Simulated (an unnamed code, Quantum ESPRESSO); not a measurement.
# Mode couplings of Ir (Fm-3m) in a second program, part 2 of 4

Each step names its level of theory.

So far. Step 2 (Relaxation): The largest force is now zero by symmetry and the largest stress component 0.013 GPa. Step 3 (Ground state with pw.x): With these potentials, mesh and smearing the cell is at -0.42 GPa. The relaxed cell has a = 3.871 Å (conventional setting).

### Step 4. Phonons and couplings with ph.x: Fermi–Dirac smearing of 0.1 eV

Level of this step: DFT PBE, scalar-relativistic, plane waves, GBRV ultrasoft pseudopotentials (Quantum ESPRESSO).

ph.x gives each mode's frequency and linewidth; λ of a mode follows from Gaussian double-delta sums over the k mesh, here at four widths.

Input file ph.in:

```
phonons and couplings
&inputph
   prefix = 'x'
   outdir = './tmp'
   tr2_ph = 1.0d-15
   fildyn = 'x.dyn'
   fildvscf = 'dvscf'
   ldisp = .true.
   nq1 = 3
   nq2 = 3
   nq3 = 3
   electron_phonon = 'simple'
   el_ph_ngauss = 0
   el_ph_sigma = 0.00734986
   el_ph_nsigma = 4
   alpha_mix(1) = 0.5
   amass(1) = 192.217
/
```

On the command line:

```sh
> OMP_NUM_THREADS=1 mpirun -n 4 ph.x -nk 4 -in ph.in > ph.x.log
```

What it wrote:

```text
[banner, memory and clock lines left out]
Program PHONON v.7.5

     ./tmp/x.save/

     IMPORTANT: XC functional enforced from input :
     Exchange-correlation= PBE
                           (   1   4   3   4   0   0   0)
     Any further DFT definition will be discarded
     Please, verify this is what you really want

     G-vector sticks info

     negative rho (up, down):  3.197E-01 0.000E+00
     Reading collected, re-writing distributed wavefunctions in ./tmp/

     Dynamical matrices for ( 3, 3, 3)  uniform grid of q-points
     (   4 q-points):
       N         xq(1)         xq(2)         xq(3)
       1   0.000000000   0.000000000   0.000000000
       2   0.235702260   0.235702260  -0.235702260
       3   0.471404521  -0.000000000   0.000000000
       4  -0.000000000  -0.471404521   0.471404521

     Number and degeneracy of irreps per q-point
       N         xq(1)         xq(2)         xq(3)   N irreps
       1   0.000000000   0.000000000   0.000000000       1
        3
       2   0.235702260   0.235702260  -0.235702260       2
        1   2
       3   0.471404521  -0.000000000   0.000000000       2
        1   2
       4  -0.000000000  -0.471404521   0.471404521       3
     No degeneracy

     Saving dvscf to file. Distribute only q points, not irreducible representations.

     Calculation of q =    0.0000000   0.0000000   0.0000000

     phonons and couplings

     bravais-lattice index     =            0
     lattice parameter (alat)  =       5.1732  a.u.
     unit-cell volume          =      97.8930 (a.u.)^3
     number of atoms/cell      =            1
     number of atomic types    =            1
     kinetic-energy cut-off    =      45.0000  Ry
     charge density cut-off    =     360.0000  Ry
     convergence threshold     =      1.0E-15
     beta                      =       0.5000
     number of iterations used =            4
     Exchange-correlation= PBE
                           (   1   4   3   4   0   0   0)

     celldm(1)=    5.17315  celldm(2)=    0.00000  celldm(3)=    0.00000
     celldm(4)=    0.00000  celldm(5)=    0.00000  celldm(6)=    0.00000

     crystal axes: (cart. coord. in units of alat)
               a(1) = (  0.0000  0.7071  0.7071 )
               a(2) = (  0.7071  0.0000  0.7071 )
               a(3) = (  0.7071  0.7071  0.0000 )

     reciprocal axes: (cart. coord. in units 2 pi/alat)
               b(1) = ( -0.7071  0.7071  0.7071 )
               b(2) = (  0.7071 -0.7071  0.7071 )
               b(3) = (  0.7071  0.7071 -0.7071 )

     Atoms inside the unit cell:

     Cartesian axes

     site n.  atom      mass           positions (alat units)
        1  Ir    192.2170   tau(    1) = (    0.00000    0.00000    0.00000  )

     Computing dynamical matrix for
                    q = (   0.0000000   0.0000000   0.0000000 )

     49 Sym.Ops. (with q -> -q+G )

     G cutoff =  244.0359  (  11311 G-vectors)     FFT grid: ( 32, 32, 32)
     G cutoff =  122.0179  (   4015 G-vectors)  smooth grid: ( 24, 24, 24)

     number of k points=    72  Fermi-Dirac smearing, width (Ry)=  0.0073

     PseudoPot. # 1 for Ir read from file:
     ./pseudo/Ir.upf
     Pseudo is Ultrasoft + core correction, Zval = 15.0
     Using radial grid of  983 points,  7 beta functions with:
                l(1) =   0
                l(2) =   0
                l(3) =   1
                l(4) =   1
                l(5) =   1
                l(6) =   2
                l(7) =   2
     Q(r) pseudized with  8 coefficients,  rinner =    1.400   1.400   1.400
                                                       1.400   1.400

     Mode symmetry, O_h (m-3m)  point group:

     Atomic displacements:
     There are    1 irreducible representations

     Representation     1      3 modes -  To be done

     Alpha used in Ewald sum =   2.8000

     negative rho (up, down):  3.197E-01 0.000E+00

     Representation #   1 modes #   1   2   3

     Self-consistent Calculation

     Pert. #  1: Fermi energy shift (Ry) =    -6.8932E-26     4.7020E-38
     Pert. #  2: Fermi energy shift (Ry) =    -1.2063E-25     2.3510E-38
     Pert. #  3: Fermi energy shift (Ry) =    -3.0158E-25     2.3510E-38

      thresh= 1.000E-02 alpha_mix =  0.500 |ddv_scf|^2 =  3.508E-06

     Pert. #  1: Fermi energy shift (Ry) =    -3.4466E-26    -2.9387E-39
     Pert. #  2: Fermi energy shift (Ry) =    -8.6165E-26     0.0000E+00
     Pert. #  3: Fermi energy shift (Ry) =    -1.8095E-25     4.8979E-40

      thresh= 1.873E-04 alpha_mix =  0.500 |ddv_scf|^2 =  2.023E-07

     Pert. #  1: Fermi energy shift (Ry) =     3.4466E-26    -2.7551E-40
     Pert. #  2: Fermi energy shift (Ry) =    -1.7233E-26    -2.1428E-40
     Pert. #  3: Fermi energy shift (Ry) =    -1.7233E-26    -7.3468E-40

      thresh= 4.498E-05 alpha_mix =  0.500 |ddv_scf|^2 =  7.558E-09

     Pert. #  1: Fermi energy shift (Ry) =     1.0340E-25     0.0000E+00
     Pert. #  2: Fermi energy shift (Ry) =     4.3082E-26    -1.0714E-40
     Pert. #  3: Fermi energy shift (Ry) =    -1.7233E-26    -9.1835E-41

      thresh= 8.694E-06 alpha_mix =  0.500 |ddv_scf|^2 =  3.646E-11

     Pert. #  1: Fermi energy shift (Ry) =    -3.4466E-26     0.0000E+00
     Pert. #  2: Fermi energy shift (Ry) =     3.4466E-26     7.6530E-42
     Pert. #  3: Fermi energy shift (Ry) =     3.3604E-25    -4.1135E-41

      thresh= 6.038E-07 alpha_mix =  0.500 |ddv_scf|^2 =  6.534E-13

     Pert. #  1: Fermi energy shift (Ry) =     2.0680E-25     2.2959E-41
     Pert. #  2: Fermi energy shift (Ry) =     1.7233E-26     7.6530E-42
     Pert. #  3: Fermi energy shift (Ry) =     2.0249E-25     4.2091E-41

      thresh= 8.083E-08 alpha_mix =  0.500 |ddv_scf|^2 =  4.546E-14

     Pert. #  1: Fermi energy shift (Ry) =     1.0340E-25    -3.0612E-41
     Pert. #  2: Fermi energy shift (Ry) =    -2.5849E-26     4.9744E-41
     Pert. #  3: Fermi energy shift (Ry) =     1.1201E-25     8.8009E-41

      thresh= 2.132E-08 alpha_mix =  0.500 |ddv_scf|^2 =  2.654E-16

     End of self-consistent calculation

     Convergence has been achieved

     Number of q in the star =    1
     List of q in the star:
          1   0.000000000   0.000000000   0.000000000

     Diagonalizing the dynamical matrix

     q = (    0.000000000   0.000000000   0.000000000 )

 **************************************************************************
     freq (    1) =       0.087468 [THz] =       2.917631 [cm-1]
     freq (    2) =       0.087468 [THz] =       2.917631 [cm-1]
     freq (    3) =       0.087468 [THz] =       2.917631 [cm-1]
 **************************************************************************

     Mode symmetry, O_h (m-3m)  point group:

[...]
(   1   4   3   4   0   0   0)

     celldm(1)=   5.173155  celldm(2)=   0.000000  celldm(3)=   0.000000
     celldm(4)=   0.000000  celldm(5)=   0.000000  celldm(6)=   0.000000

     crystal axes: (cart. coord. in units of alat)
               a(1) = (   0.000000   0.707107   0.707107 )
               a(2) = (   0.707107   0.000000   0.707107 )
               a(3) = (   0.707107   0.707107   0.000000 )

     reciprocal axes: (cart. coord. in units 2 pi/alat)
               b(1) = ( -0.707107  0.707107  0.707107 )
               b(2) = (  0.707107 -0.707107  0.707107 )
               b(3) = (  0.707107  0.707107 -0.707107 )

     PseudoPot. # 1 for Ir read from file:
     ./pseudo/Ir.upf
     Pseudo is Ultrasoft + core correction, Zval = 15.0
     Using radial grid of  983 points,  7 beta functions with:
[...]
l(7) =   2
     Q(r) pseudized with  8 coefficients,  rinner =    1.400   1.400   1.400
                                                       1.400   1.400

     atomic species   valence    mass     pseudopotential
     Ir               15.00   192.21700     Ir( 1.00)

     48 Sym. Ops., with inversion, found

   Cartesian axes

     site n.     atom                  positions (alat units)
         1        Ir     tau(   1) = (   0.0000000   0.0000000   0.0000000  )

     number of k points=  1020  Fermi-Dirac smearing, width (Ry)=  0.0073

     Number of k-points >= 100: set verbosity='high' to print them.

     Dense  grid:    11311 G-vectors     FFT dimensions: (  32,  32,  32)

     Smooth grid:     4015 G-vectors     FFT dimensions: (  24,  24,  24)

     The potential is recalculated from file :
     ./tmp/_ph0/x.q_4/x.save/charge-density

     negative rho (up, down):  3.197E-01 0.000E+00
     Starting wfcs are   12 atomic +    3 random wfcs

     Band Structure Calculation
     Davidson diagonalization with overlap

     ethr =  6.67E-11,  avg # of iterations = 14.9

     End of band structure calculation

     Number of k-points >= 100: set verbosity='high' to print the bands.

     the Fermi energy is    24.1175 ev

     Writing config to output data dir ./tmp/_ph0/x.q_4/x.save/ :
     XML data file

     phonons and couplings

     bravais-lattice index     =            0
     lattice parameter (alat)  =       5.1732  a.u.
     unit-cell volume          =      97.8930 (a.u.)^3
     number of atoms/cell      =            1
     number of atomic types    =            1
     kinetic-energy cut-off    =      45.0000  Ry
     charge density cut-off    =     360.0000  Ry
     convergence threshold     =      1.0E-15
     beta                      =       0.5000
     number of iterations used =            4
     Exchange-correlation= PBE
                           (   1   4   3   4   0   0   0)

     celldm(1)=    5.17315  celldm(2)=    0.00000  celldm(3)=    0.00000
     celldm(4)=    0.00000  celldm(5)=    0.00000  celldm(6)=    0.00000

     crystal axes: (cart. coord. in units of alat)
               a(1) = (  0.0000  0.7071  0.7071 )
               a(2) = (  0.7071  0.0000  0.7071 )
               a(3) = (  0.7071  0.7071  0.0000 )

     reciprocal axes: (cart. coord. in units 2 pi/alat)
               b(1) = ( -0.7071  0.7071  0.7071 )
               b(2) = (  0.7071 -0.7071  0.7071 )
               b(3) = (  0.7071  0.7071 -0.7071 )

     Atoms inside the unit cell:

     Cartesian axes

     site n.  atom      mass           positions (alat units)
        1  Ir    192.2170   tau(    1) = (    0.00000    0.00000    0.00000  )

     Computing dynamical matrix for
                    q = (  -0.0000000  -0.4714045   0.4714045 )

      4 Sym.Ops. (no q -> -q+G )

     G cutoff =  244.0359  (  11311 G-vectors)     FFT grid: ( 32, 32, 32)
     G cutoff =  122.0179  (   4015 G-vectors)  smooth grid: ( 24, 24, 24)

     number of k points=  1020  Fermi-Dirac smearing, width (Ry)=  0.0073

     PseudoPot. # 1 for Ir read from file:
     ./pseudo/Ir.upf
     Pseudo is Ultrasoft + core correction, Zval = 15.0
     Using radial grid of  983 points,  7 beta functions with:
                l(1) =   0
                l(2) =   0
                l(3) =   1
                l(4) =   1
                l(5) =   1
                l(6) =   2
                l(7) =   2
     Q(r) pseudized with  8 coefficients,  rinner =    1.400   1.400   1.400
                                                       1.400   1.400

     Mode symmetry, C_2v (mm2)  point group:

     Atomic displacements:
     There are    3 irreducible representations

     Representation     1      1 modes -  To be done

     Representation     2      1 modes -  To be done

     Representation     3      1 modes -  To be done

     Alpha used in Ewald sum =   2.8000

     negative rho (up, down):  3.197E-01 0.000E+00

     Representation #   1 mode #   1

     Self-consistent Calculation

[...]
End of self-consistent calculation

     Convergence has been achieved

     Representation #   2 mode #   2

     Self-consistent Calculation

[...]
End of self-consistent calculation

     Convergence has been achieved

     Representation #   3 mode #   3

     Self-consistent Calculation

[...]
thresh= 2.072E-03 alpha_mix =  0.500 |ddv_scf|^2 =  2.663E-05

      thresh= 5.160E-04 alpha_mix =  0.500 |ddv_scf|^2 =  2.155E-07

      thresh= 4.642E-05 alpha_mix =  0.500 |ddv_scf|^2 =  3.253E-09

      thresh= 5.704E-06 alpha_mix =  0.500 |ddv_scf|^2 =  8.514E-11

      thresh= 9.227E-07 alpha_mix =  0.500 |ddv_scf|^2 =  3.872E-12

      thresh= 1.968E-07 alpha_mix =  0.500 |ddv_scf|^2 =  1.621E-13

      thresh= 4.026E-08 alpha_mix =  0.500 |ddv_scf|^2 =  3.498E-15

      thresh= 5.914E-09 alpha_mix =  0.500 |ddv_scf|^2 =  4.372E-16

     End of self-consistent calculation

     Convergence has been achieved

     Number of q in the star =   12
     List of q in the star:
[...]
5  -0.471404521   0.471404521  -0.000000000
          6   0.471404521  -0.471404521   0.000000000
          7  -0.471404521  -0.471404521  -0.000000000
          8  -0.000000000   0.471404521  -0.471404521
          9   0.471404521  -0.000000000  -0.471404521
         10   0.471404521  -0.000000000   0.471404521
         11  -0.471404521   0.000000000  -0.471404521
         12  -0.471404521   0.000000000   0.471404521

     Diagonalizing the dynamical matrix

     q = (   -0.000000000  -0.471404521   0.471404521 )

 **************************************************************************
     freq (    1) =       3.668995 [THz] =     122.384512 [cm-1]
     freq (    2) =       4.574278 [THz] =     152.581474 [cm-1]
     freq (    3) =       4.820999 [THz] =     160.811205 [cm-1]
 **************************************************************************

     Mode symmetry, C_2v (mm2)  point group:

     freq (   1-   1) =        122.4  [cm-1]   --> B_1  D_3  S_3
     freq (   2-   2) =        152.6  [cm-1]   --> B_2  D_4  S_4
     freq (   3-   3) =        160.8  [cm-1]   --> A_1  D_1  S_1

     Gaussian Broadening:   0.007 Ry, ngauss=   0
     DOS =  3.796752 states/spin/Ry/Unit Cell at Ef= 24.175221 eV
     double delta at Ef = 68.485437
[...]
Gaussian Broadening:   0.015 Ry, ngauss=   0
     DOS =  3.951077 states/spin/Ry/Unit Cell at Ef= 24.132887 eV
     double delta at Ef = 48.814840
[...]
lambda(    2)=  0.1777   gamma=   14.03 GHz
     lambda(    3)=  0.4978   gamma=   43.66 GHz

     Gaussian Broadening:   0.022 Ry, ngauss=   0
     DOS =  4.767349 states/spin/Ry/Unit Cell at Ef= 24.100592 eV
     double delta at Ef = 60.302012
     lambda(    1)=  0.1967   gamma=   12.05 GHz
     lambda(    2)=  0.2452   gamma=   23.36 GHz
     lambda(    3)=  0.3334   gamma=   35.27 GHz

     Gaussian Broadening:   0.029 Ry, ngauss=   0
     DOS =  5.725951 states/spin/Ry/Unit Cell at Ef= 24.088110 eV
     double delta at Ef = 78.351463
     lambda(    1)=  0.2455   gamma=   18.07 GHz
     lambda(    2)=  0.2589   gamma=   29.62 GHz
     lambda(    3)=  0.2917   gamma=   37.07 GHz
```

Numbers from this step:

| Quantity | Value |
| --- | --- |
| highest frequency, solved or plainly interpolated | 185.8 cm⁻¹ |
| omega log against width | 18.9, 17.56, 17.03, 16.84 meV, at widths 0.1 to 0.4 eV |

As ph.x prints them, no sum rule imposed; at the zone centre the sum is no linewidth. Double-delta sums:

```tsv
q1	q2	q3	star	mode	omega (meV)	lambda_q, sigma 0.1 eV	lambda_q, sigma 0.2 eV	lambda_q, sigma 0.3 eV	lambda_q, sigma 0.4 eV	half width at sigma 0.2 (meV)
0	0	0	1	1	0.3617	0	0	0	0	0
0	0	0	1	2	0.3617	0	0	0	0	0
0	0	0	1	3	0.3617	0	0	0	0	0
0	0	0.3333	8	1	12.11	0.1711	0.1724	0.1746	0.1802	0.02308
0	0	0.3333	8	2	12.11	0.1711	0.1724	0.1746	0.1802	0.02308
0	0	0.3333	8	3	22.74	0.0789	0.0907	0.0938	0.0939	0.04276
0	0.3333	0.3333	6	1	15.84	0.0103	0.1036	0.1265	0.1356	0.0237
0	0.3333	0.3333	6	2	15.84	0.0103	0.1036	0.1265	0.1356	0.0237
0	0.3333	0.3333	6	3	23.04	0.3307	0.1419	0.0998	0.0933	0.06873
0	0.3333	-0.3333	12	1	15.17	0.011	0.1042	0.1967	0.2455	0.02188
0	0.3333	-0.3333	12	2	18.92	0.0319	0.1777	0.2452	0.2589	0.05802
0	0.3333	-0.3333	12	3	19.94	1.191	0.4978	0.3334	0.2917	0.1806
```

Mean over the q mesh without its centre; few wavevectors enter, so none of the widths can be taken as converged. Table of coupling constant λ, lambda by Gaussian width:

```tsv
Gaussian width (eV)	coupling constant λ, lambda
0.100	0.78
0.200	0.574
0.300	0.576
0.400	0.591
```

λ runs from 0.78 at 0.1 eV to 0.591 at 0.4 eV.

(Part 2 of 4 ends here.)

[Logs are printed without paths, hosts, clocks, repeated set-up lines and the standing remarks that a program may print on its own settings, such as how far it seeks lower states.]

[Hosts, paths, dates, database ids (printed as entryN), source tags and the programs' standing remarks are cut or masked in the printed files.]
